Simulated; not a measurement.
# 3-layer 2H-WSSe (2H stacking) in a perpendicular field

What dipole does a perpendicular field induce in the 3-layer 2H-WSSe (2H stacking), and does the gap follow? A positive field points along +c.

Calculated with an electronic-structure code; plane-wave DFT, PBE-D3(BJ), built-in PAW.

### 1. Set-up

The cell holds 9 atoms: 3 Se, 3 W and 3 S. Its edges and angles: a = 3.250 Å, b = 3.250 Å, c = 64.814 Å, α = 90.0°, β = 90.0°, γ = 120.0°. Regions: layer 1: 2H-WSSe, 3 atoms (1 Se, 1 W and 1 S); layer 2: 2H-WSSe, 3 atoms (1 Se, 1 W and 1 S); layer 3: 2H-WSSe, 3 atoms (1 Se, 1 W and 1 S). Vacuum lies along c.

### 2. Relaxing the slab

The starting cell is a guess, so the in-plane lattice and the atoms are relaxed first, with the slab cut off from its images along the normal.

input.yaml

```yaml
crystal:
  lattice:
    - [3.25, 0.0, 0.0]
    - [-1.625, 2.8145825623, 0.0]
    - [0.0, 0.0, 64.8144384241]
  atoms:
    - { symbol: Se, position: [0.3333333333, 0.6666666667, 0.3695164316] }
    - { symbol: W, position: [0.0, 0.0, 0.3989962817] }
    - { symbol: S, position: [0.3333333333, 0.6666666667, 0.4251338664] }
    - { symbol: Se, position: [0.0, 0.0, 0.4721912825] }
    - { symbol: W, position: [0.3333333333, 0.6666666667, 0.5016711327] }
    - { symbol: S, position: [0.0, 0.0, 0.5278087175] }
    - { symbol: Se, position: [0.3333333333, 0.6666666667, 0.5748661336] }
    - { symbol: W, position: [0.0, 0.0, 0.6043459838] }
    - { symbol: S, position: [0.3333333333, 0.6666666667, 0.6304835684] }
  periodic: [true, true, false]
kpoints:
  mp_grid: { grid: [12, 12, 1] }
hamiltonian:
  xc: pbe
  dispersion: d3bj
scf:
  occupations: { method: fermi_dirac, width: 0.05 }
  convergence: { dr2_threshold: 1.0e-09 }
relax:
  f_tol: 0.004
  max_steps: 90
  cell: {}
output:
  write_potential: true
  write_density: true
  volumetric_format: npy
```

Run with:

```console
dft run input.yaml --threads 4 --pin off --max-ram 6144MiB --backend cpu --events-out ev --progress --plain --runs-dir out
```

Numbers of over 12 decimals in the logs are rounded to 6 here.

The program printed:

```text
Warning: relax.cell: scf.convergence.dr2_threshold = 1e-9 eV is looser than the 1.24242981406e-10 eV advised for a relaxation that steers and ends on the stress (1e-10 eV for each atom of the cell: 9, times the square of relax.cell.stress_2d_tol = 0.05 N/m over 26.9 Å (the atoms' height at the walk's start and 5 Å past either face), 1.858e-2 GPa, over a crystal's default 0.05). What an SCF threshold leaves in a stress goes as its square root, and in the free energy as the threshold itself, and one threshold admits the most on a small cell: [figures from the program's tests cut] Set scf.convergence.dr2_threshold to 1.24242981406e-10 eV or tighter. [rest of the remark cut]
Engine: dft, x86_64-unknown-linux-gnu
Pseudopotentials: kind: paw
Pseudopotential: Se, paw, valence charge 16, recommended cutoff 420 eV (normal), Se.paw
Pseudopotential: W, paw, valence charge 14, recommended cutoff 420 eV (normal), W.paw
Pseudopotential: S, paw, valence charge 6, recommended cutoff 420 eV (normal), S.paw
Functional definition: PBE
  parameter kappa = 0.804
  parameter beta = 0.066725
  exchange = pbe_x(kappa = kappa, mu = beta*pi^2/3)
  correlation = pbe_c(beta = beta)
Crystal: 9 atoms, lattice volume = 592.883 Å³
Basis set: ecut = 420 eV, 11809 PW (Γ), exchange–correlation on 48×48×900 points (8 copies of the dense FFT grid, shifted against one another)
Bands: 65, of which v1, the nominal top of the filled ones, is band 54 counted from 1 (53 counted from 0)
Symmetry: 6 space group operations
Space group: P3m1 (ITA 156), of the structure as read, at distance tolerance 8.4e-5 Å
k-points: 19 of 144 (time reversal used)
Non-local potential: Se, projectors of the file, l = 0: 2, l = 1: 2, l = 2: 3, l = 3: 1
Non-local potential: W, projectors of the file, l = 0: 3, l = 1: 2, l = 2: 2, l = 3: 1
Non-local potential: S, projectors of the file, l = 0: 2, l = 1: 2, l = 2: 2
PAW form: soft (Blöchl's): semilocal exchange-correlation on the pseudo side does not see the compensation charge
PAW one-centre angular grid: Se, 590 points (default); XC on 64 Gauss nodes
PAW one-centre angular grid: W, 590 points (default); XC on 64 Gauss nodes
PAW one-centre angular grid: S, 110 points (default); XC on 64 Gauss nodes
Initial density: superposition of atomic densities (neutral atoms: chi_scale 0, normalization atom), corrected by the library's trained network
Initial wavefunctions: pseudopotential atomic-orbital guess
Functional: x = pbe(κ = 0.804, μ = 0.219515), c = pbe(β = 0.066725)
SCF iter   1: F=—  HF=-50275.962345 eV  |F-HF|=—  |Δ(HF+E_count)|=         —  Δρ=3.30e-3  dr2=2.61e-1  ethr=1.77e-3  ⟨swp⟩=11.1  Hψ=6530  notcnv=0
preconditioner: auto → Resta (q_TF=auto, 2.054 Å⁻¹)  ε∞=3.1  [insulator: Δε(μ)=0.520 eV  Ē_g=7.659 eV  σ=0.050 eV  W_gap=0.99  n_scr=42 (ndim 8)  ℏωp=11.2 eV  f_vac=0.684  D(μ)=0.01/eV (n_scr^D=0)  ε∞_Penn≈3.1  vacuum switching on, ρ_ref=4.3e-3 e/Å³]
SCF iter   2: F=—  HF=-50275.984697 eV  |F-HF|=—  |Δ(HF+E_count)|=   2.24e-2  Δρ=3.02e-3  dr2=5.35e-1  ethr=2.42e-4  ⟨swp⟩=4.2  Hψ=2421  notcnv=0  defer=57
SCF iter   3: F=—  HF=-50275.950110 eV  |F-HF|=—  |Δ(HF+E_count)|=   3.46e-2  Δρ=1.49e-3  dr2=1.21e-2  ethr=2.42e-4  ⟨swp⟩=3.9  Hψ=2249  notcnv=0  defer=49
SCF iter   4: F=—  HF=-50275.955429 eV  |F-HF|=—  |Δ(HF+E_count)|=   5.32e-3  Δρ=7.20e-4  dr2=2.19e-2  ethr=1.12e-5  ⟨swp⟩=3.5  Hψ=2686  notcnv=0  defer=34
SCF iter   5: F=—  HF=-50275.955651 eV  |F-HF|=—  |Δ(HF+E_count)|=   2.23e-4  Δρ=3.41e-4  dr2=3.52e-2  ethr=1.12e-5  ⟨swp⟩=2.6  Hψ=1606  notcnv=0  defer=34
SCF iter   6: F=—  HF=-50275.955131 eV  |F-HF|=—  |Δ(HF+E_count)|=   5.20e-4  Δρ=2.54e-4  dr2=5.20e-3  ethr=1.12e-5  ⟨swp⟩=2.7  Hψ=1622  notcnv=0  defer=33
SCF iter   7: F=—  HF=-50275.955102 eV  |F-HF|=—  |Δ(HF+E_count)|=   2.91e-5  Δρ=1.48e-4  dr2=4.01e-3  ethr=4.81e-6  ⟨swp⟩=1.9  Hψ=1646  notcnv=0  defer=30
SCF iter   8: F=—  HF=-50275.954956 eV  |F-HF|=—  |Δ(HF+E_count)|=   1.47e-4  Δρ=5.85e-5  dr2=1.09e-3  ethr=3.72e-6  ⟨swp⟩=1.6  Hψ=1270  notcnv=0  defer=30
SCF iter   9: F=—  HF=-50275.954909 eV  |F-HF|=—  |Δ(HF+E_count)|=   4.64e-5  Δρ=3.01e-5  dr2=7.15e-6  ethr=1.01e-6  ⟨swp⟩=2.1  Hψ=1453  notcnv=0  defer=30
SCF iter  10: F=—  HF=-50275.954675 eV  |F-HF|=—  |Δ(HF+E_count)|=   2.34e-4  Δρ=1.94e-5  dr2=6.86e-5  ethr=6.62e-9  ⟨swp⟩=3.5  Hψ=2757  notcnv=0  defer=30
SCF iter  11: F=—  HF=-50275.954673 eV  |F-HF|=—  |Δ(HF+E_count)|=   2.04e-6  Δρ=1.52e-5  dr2=9.73e-6  ethr=6.62e-9  ⟨swp⟩=2.9  Hψ=1973  notcnv=0  defer=30
SCF iter  12: F=—  HF=-50275.954673 eV  |F-HF|=—  |Δ(HF+E_count)|=   5.82e-7  Δρ=4.22e-6  dr2=9.09e-7  ethr=6.62e-9  ⟨swp⟩=2.6  Hψ=1693  notcnv=0  defer=30
SCF iter  13: F=—  HF=-50275.954673 eV  |F-HF|=—  |Δ(HF+E_count)|=   9.70e-8  Δρ=2.15e-6  dr2=1.70e-7  ethr=8.42e-10  ⟨swp⟩=3.0  Hψ=1906  notcnv=0  defer=30
SCF iter  14: F=—  HF=-50275.954673 eV  |F-HF|=—  |Δ(HF+E_count)|=   2.18e-8  Δρ=1.10e-6  dr2=7.38e-8  ethr=1.57e-10  ⟨swp⟩=2.9  Hψ=1751  notcnv=0  defer=30
SCF iter  15: F=—  HF=-50275.954673 eV  |F-HF|=—  |Δ(HF+E_count)|=   1.20e-8  Δρ=7.12e-7  dr2=1.61e-8  ethr=6.84e-11  ⟨swp⟩=2.6  Hψ=1625  notcnv=0  defer=30
SCF iter  16: F=—  HF=-50275.954673 eV  |F-HF|=—  |Δ(HF+E_count)|=   5.07e-9  Δρ=4.18e-7  dr2=6.31e-9  ethr=1.49e-11  ⟨swp⟩=2.4  Hψ=1816  notcnv=0  defer=30
SCF iter  17: F=—  HF=-50275.954673 eV  |F-HF|=—  |Δ(HF+E_count)|=  6.69e-10  Δρ=2.33e-7  dr2=1.17e-9  ethr=5.84e-12  ⟨swp⟩=2.8  Hψ=1697  notcnv=0  defer=30
SCF iter  18: F=-50275.954673 eV  HF=-50275.954673 eV  |F-HF|=6.98e-10  |Δ(HF+E_count)|=   1.35e-9  Δρ=9.00e-8  dr2=1.46e-10  ethr=1.00e-12  ⟨swp⟩=11.5  Hψ=8822  notcnv=0
SCF 1 converged in 18 iterations: F = -50275.954673 eV  dr2 = 1.46e-10
  Residual-converged pass: ⟨swp⟩=1.1  Hψ=1322  notcnv=0  max |occ|·‖R‖ = 7.0e-9 eV (tolerance 1.0e-8 eV)  dr2=1.46e-10  dr2_onsite=7.93e-13  max |Δocc| = 4.8e-13
  greatest PAW one-centre occupation: 1.000 electrons in one spin orbital (limit 2), on the Se atom at site 6 (counted from 0), in its partial waves of l = 2
relax step   1: F+E_penalty+E_count = -50275.95467271 eV  Δ(F+E_penalty+E_count) = +0.000e0 eV  max|allowed force component| = 2.695e0 eV/Å  Δτ_max = 0.0000 Å  P = -20.223 N/m  Ω = 592.883 Å³  fix = [c, alpha, beta]  reactions: c -0.000 N/m  (18 SCF iters, accepted)
Crystal: 9 atoms, lattice volume = 582.062 Å³
Basis set: ecut = 420 eV, 11569 PW (Γ), exchange–correlation on 48×48×900 points (8 copies of the dense FFT grid, shifted against one another)
Initial density: handed on by an earlier stage of this run
Initial wavefunctions: those handed on with the density
[...]
SCF 3 converged in 18 iterations: F = -50277.548087 eV  dr2 = 7.03e-10
relax step   3: F+E_penalty+E_count = -50277.54808687 eV  Δ(F+E_penalty+E_count) = -8.231e-2 eV  max|allowed force component| = 1.102e-1 eV/Å  Δτ_max = 0.1941 Å  P = -0.277 N/m  Ω = 579.853 Å³  energy of the carried Pulay correction = +5.713e-4 eV  fix = [c, alpha, beta]  reactions: c -0.000 N/m  (18 SCF iters, accepted)
[...]
relax step   4: F+E_penalty+E_count = -50277.57393329 eV  Δ(F+E_penalty+E_count) = -2.585e-2 eV  max|allowed force component| = 7.896e-2 eV/Å  Δτ_max = 0.1921 Å  P = +0.259 N/m  Ω = 580.173 Å³  energy of the carried Pulay correction = +5.571e-4 eV  fix = [c, alpha, beta]  reactions: c +0.000 N/m  (18 SCF iters, accepted)
[...]
relax step   5: F+E_penalty+E_count = -50277.57542675 eV  Δ(F+E_penalty+E_count) = -1.493e-3 eV  max|allowed force component| = 2.351e-2 eV/Å  Δτ_max = 0.0842 Å  P = -0.165 N/m  Ω = 581.266 Å³  energy of the carried Pulay correction = +5.087e-4 eV  fix = [c, alpha, beta]  reactions: c -0.000 N/m  (16 SCF iters, accepted)
[...]
relax step   6: F+E_penalty+E_count = -50277.57563460 eV  Δ(F+E_penalty+E_count) = -2.079e-4 eV  max|allowed force component| = 5.398e-2 eV/Å  Δτ_max = 0.0316 Å  P = +0.196 N/m  Ω = 581.081 Å³  energy of the carried Pulay correction = +5.169e-4 eV  fix = [c, alpha, beta]  reactions: c +0.000 N/m  (15 SCF iters, accepted)
[...]
relax step   7: F+E_penalty+E_count = -50277.57591545 eV  Δ(F+E_penalty+E_count) = -2.809e-4 eV  max|allowed force component| = 2.985e-3 eV/Å  Δτ_max = 0.0037 Å  P = +0.016 N/m  Ω = 580.893 Å³  energy of the carried Pulay correction = +5.252e-4 eV  fix = [c, alpha, beta]  reactions: c +0.000 N/m  (12 SCF iters, accepted)
Initial wavefunctions: pseudopotential atomic-orbital guess (no wavefunctions were taken with the density)
iter 1 solved again at ethr=1.88e-7 eV; its pass at ethr=3.10e-3 eV (dr2=2.03e-4 eV) is discarded
SCF iter   1: F=—  HF=-50277.575496 eV  |F-HF|=—  |Δ(HF+E_count)|=         —  Δρ=1.80e-5  dr2=2.72e-7  ethr=1.88e-7  ⟨swp⟩=6.9  Hψ=13169  notcnv=0
preconditioner: auto → LDOS  [insulator: Δε(μ)=0.386 eV  Ē_g=8.422 eV  σ=0.050 eV  W_gap=0.95  n_scr=42 (ndim 8)  ℏωp=11.3 eV  f_vac=0.703  D(μ)=0.04/eV (n_scr^D=2)  ε∞_Penn≈2.8  β→1.0]
SCF iter   2: F=—  HF=-50277.575298 eV  |F-HF|=—  |Δ(HF+E_count)|=   1.98e-4  Δρ=2.08e-6  dr2=3.02e-8  ethr=2.52e-10  ⟨swp⟩=4.9  Hψ=3930  notcnv=0
SCF iter   3: F=—  HF=-50277.575298 eV  |F-HF|=—  |Δ(HF+E_count)|=   9.38e-9  Δρ=1.57e-6  dr2=6.80e-8  ethr=2.79e-11  ⟨swp⟩=3.3  Hψ=2825  notcnv=0
SCF iter   4: F=—  HF=-50277.575298 eV  |F-HF|=—  |Δ(HF+E_count)|=   8.36e-9  Δρ=9.77e-7  dr2=1.70e-8  ethr=2.79e-11  ⟨swp⟩=3.0  Hψ=2214  notcnv=0
SCF iter   5: F=—  HF=-50277.575298 eV  |F-HF|=—  |Δ(HF+E_count)|=   3.31e-9  Δρ=3.25e-7  dr2=1.46e-9  ethr=1.57e-11  ⟨swp⟩=2.7  Hψ=2203  notcnv=0
SCF iter   6: F=-50277.575298 eV  HF=-50277.575298 eV  |F-HF|=3.64e-10  |Δ(HF+E_count)|=  5.38e-10  Δρ=1.16e-7  dr2=2.77e-10  ethr=1.00e-12  ⟨swp⟩=18.1  Hψ=10960  notcnv=0
SCF 8 converged in 6 iterations: F = -50277.575298 eV  dr2 = 2.77e-10
relax step   8: F+E_penalty+E_count = -50277.57529831 eV  Δ(F+E_penalty+E_count) = +6.171e-4 eV  max|allowed force component| = 2.908e-3 eV/Å  Δτ_max = 0.0000 Å  P = +0.024 N/m  Ω = 580.893 Å³  fix = [c, alpha, beta]  reactions: c +0.000 N/m  stress off target by 2.38e-2 N/m on what of the cell is left free  SCF on the basis re-selected at this cell (its energy is not comparable with the rows above)  (6 SCF iters)
basis re-selected at this cell: Δ(F+E_penalty+E_count) = +6.171e-4 eV, ΔP = +0.008 N/m vs the last step (what re-selecting the basis moved, of the pressure what is left beyond the Pulay correction that the steps carried, after the strain that the cell walked since its last selection, with what the two solves' SCF thresholds leave and, on support functions, any second-order correction that the steps lacked; it is no m [...]
WARN: The output density's exchange-correlation potential varies sharply where the density is thin. Do not read a vacuum level from v_tot or v_xc, or from such a field of the output density. On a cell that repeats whose density bears no net charge and no dipole along the vacuum's axis use v_es (v_loc + v_h of the components); under efield.dipole_correction with no amplitude use v_es + v_field, which holds any externa [...]
SCF converged after 6 iterations
Free energy (F): -50277.575298 eV
Harris-Foulkes:  -50277.575298 eV  (|F-HF|=3.64e-10)
Internal energy: -50277.574730 eV  (E = F + TS)
E sigma→0 (E₀):  -50277.575014 eV
Entropy (-TS):   -0.000568 eV (-0.063 meV/atom)
Fermi energy:    -4.513876 eV
--- Per-component energies (eV) ---
  E_band       = -3427.373954
  E_kinetic    = 2034.933130
  E_local      = -1205943.232195  (includes V_loc(G=0)·N_el)
  E_nonlocal   = -1699.059312
  E_hartree    = 601596.335294
  E_xc         = -1408.597719
  E_vxc        = -1278.492700  (∫ρ·V_xc dr)
  E_paw        = -33222.813819  (= ΣΔE_a)
  E_vpaw       = 265.801836  (= ΣTr[D̂ρ^β])
  E_aug_tail   = -0.001985  (compensation charges beyond the density's cutoff)
  E_ewald      = 588368.549500
  E_disp       = -3.687625  (pairwise vdW)
  E_smearing   = -0.000568  (= −TS)
  E_closure    = 0.000000  (closes the sum)
  Σ components = -50277.575298   (vs F -50277.575298, Δ=0.00e0)
--- Forces (eV/Å), atoms counted from 1 ---
  atom   1  Se     0.00000000     0.00000000     0.00224205
  atom   2  W      0.00000000    -0.00000000     0.00047477
  atom   3  S     -0.00000000     0.00000000    -0.00194204
  atom   4  Se     0.00000000    -0.00000000     0.00216046
  atom   5  W      0.00000000     0.00000000     0.00041618
  atom   6  S      0.00000000     0.00000000    -0.00290747
  atom   7  Se     0.00000000     0.00000000     0.00179695
  atom   8  W      0.00000000    -0.00000000    -0.00026355
  atom   9  S      0.00000000     0.00000000    -0.00197298
  max |Σ_I F_I| component: 4.39e-6 eV/Å
--- 2D stress c σ (N/m, compression-positive) ---
        0.023795      -0.000000      -0.000000
       -0.000000       0.023795      -0.000000
       -0.000000      -0.000000       0.000000
  P = ½ c Tr σ = 0.0238 N/m
--- Band table (eV; the first three rows and the last of 19) ---
  k-point 0: bands = [... 50 lower, -5.9749, -5.7859, -5.2477, -4.6694, -3.0694, -3.0694, -2.8043, -2.8043, ... 7 higher]
  k-point 1: bands = [... 50 lower, -6.1233, -5.7756, -5.3141, -4.8039, -3.2309, -3.1245, -3.0304, -2.7757, ... 7 higher]
  k-point 2: bands = [... 50 lower, -6.3685, -6.1082, -5.6487, -5.1535, -3.7988, -3.2701, -3.2561, -2.8626, ... 7 higher]
  k-point 18: bands = [... 50 lower, -7.1356, -6.0404, -5.4322, -4.7787, -4.1977, -3.5791, -3.1495, -2.9342, ... 7 higher]
  the weakly bound empty levels are not read free of the cell's end (no_gap_told)
--- Relaxed structure (7 steps of the walk, 7 accepted, 1 SCFs on fresh bases) ---
  F+E_penalty+E_count = -50277.57529831 eV   max|allowed force component| = 2.908e-3 eV/Å   (the final SCF, on the basis selected at the relaxed cell)
  cell:  # Å, volume = 580.8931 Å³
    - [3.216969, -2.4447693320748256e-18, 0]
    - [-1.608485, 2.785977, 0]
    - [0, 0, 64.8144384241]
  atoms:
    - { symbol: Se, position: [0.333333, 0.666667, 0.378689] }
    - { symbol: W, position: [-9.180046452059706e-18, -2.17018904013385e-17, 0.405216] }
    - { symbol: S, position: [0.333333, 0.666667, 0.429008] }
    - { symbol: Se, position: [-4.099815267712816e-18, -2.17018904013385e-17, 0.474969] }
    - { symbol: W, position: [0.333333, 0.666667, 0.501467] }
    - { symbol: S, position: [3.776465797564355e-18, -2.1701890401338497e-17, 0.525250] }
    - { symbol: Se, position: [0.333333, 0.666667, 0.571190] }
    - { symbol: W, position: [9.805772592860856e-18, -2.1701890401338494e-17, 0.597703] }
    - { symbol: S, position: [0.333333, 0.666667, 0.621521] }
```

The job ended after 2.9 min (4 threads of Intel Xeon Platinum 8488C (Sapphire Rapids), shared host; peak memory 1.6 GiB; 11 min of CPU time).

Relaxation path:

```tsv
step	energy less that of the first step (eV)	largest force component (eV/Å)	volume (Å³)
1	0.0000	2.6954	592.88
2	-1.5111	0.9623	582.06
3	-1.5934	0.1102	579.85
4	-1.6193	0.0790	580.17
5	-1.6208	0.0235	581.27
6	-1.6210	0.0540	581.08
7	-1.6212	0.0030	580.89
8*	-1.6206	0.0029	580.89
```

Relaxation steps marked * repeat the geometry before them on a plane-wave basis chosen anew for their cell, so energy and pressure can jump there.

Forces are held to the 6 operations that the run works with; a distortion that breaks them can't arise in this run.

```tsv
cell as run	before	after	change
a (Å)	3.250	3.217	-1.0 %
b (Å)	3.250	3.217	-1.0 %
```

The atoms that moved most (Å, along periodic axes as changes of fractional coordinates times the final cell, across vacuum about the mean position):

```tsv
atom	dx	dy	dz	length
Se1	0.000	0.000	0.595	0.595
S9	0.000	0.000	-0.581	0.581
W8	0.000	0.000	-0.431	0.431
W2	0.000	0.000	0.403	0.403
S3	0.000	0.000	0.251	0.251
Se7	0.000	0.000	-0.238	0.238
Se4	0.000	0.000	0.180	0.180
S6	0.000	0.000	-0.166	0.166
```

Final coordinates:

```cif
data_structure
_symmetry_space_group_name_H-M 'P 1'
_symmetry_Int_Tables_number 1
_cell_length_a 3.2170
_cell_length_b 3.2170
_cell_length_c 64.8144
_cell_angle_alpha 90.000
_cell_angle_beta 90.000
_cell_angle_gamma 120.000
_cell_volume 580.89
loop_
_atom_site_label
_atom_site_type_symbol
_atom_site_fract_x
_atom_site_fract_y
_atom_site_fract_z
_atom_site_occupancy
Se1 Se 0.33333 0.66667 0.37869 1
W2 W 0.00000 0.00000 0.40522 1
S3 S 0.33333 0.66667 0.42901 1
Se4 Se 0.00000 0.00000 0.47497 1
W5 W 0.33333 0.66667 0.50147 1
S6 S 0.00000 0.00000 0.52525 1
Se7 Se 0.33333 0.66667 0.57119 1
W8 W 0.00000 0.00000 0.59770 1
S9 S 0.33333 0.66667 0.62152 1
```

Numbers from this step:

```
energy at zero smearing : -50277.5750 eV
```

The lattice constant a goes from 3.250 to 3.217 Å.

(Continued in part 2 of 3.)

[Logs are printed without paths, hosts, clocks, repeated set-up lines and the standing remarks that a program may print on its own settings, such as how far it seeks lower states.]

[Hosts, paths, dates, database ids (printed as entryN), source tags and the programs' standing remarks are cut or masked in the printed files.]

[Maps of the electrostatic potential energy from the program leave out the sawtooth potential of an applied field or a dipole correction, so their vacuum need not be flat; planar profiles and work functions include it.]
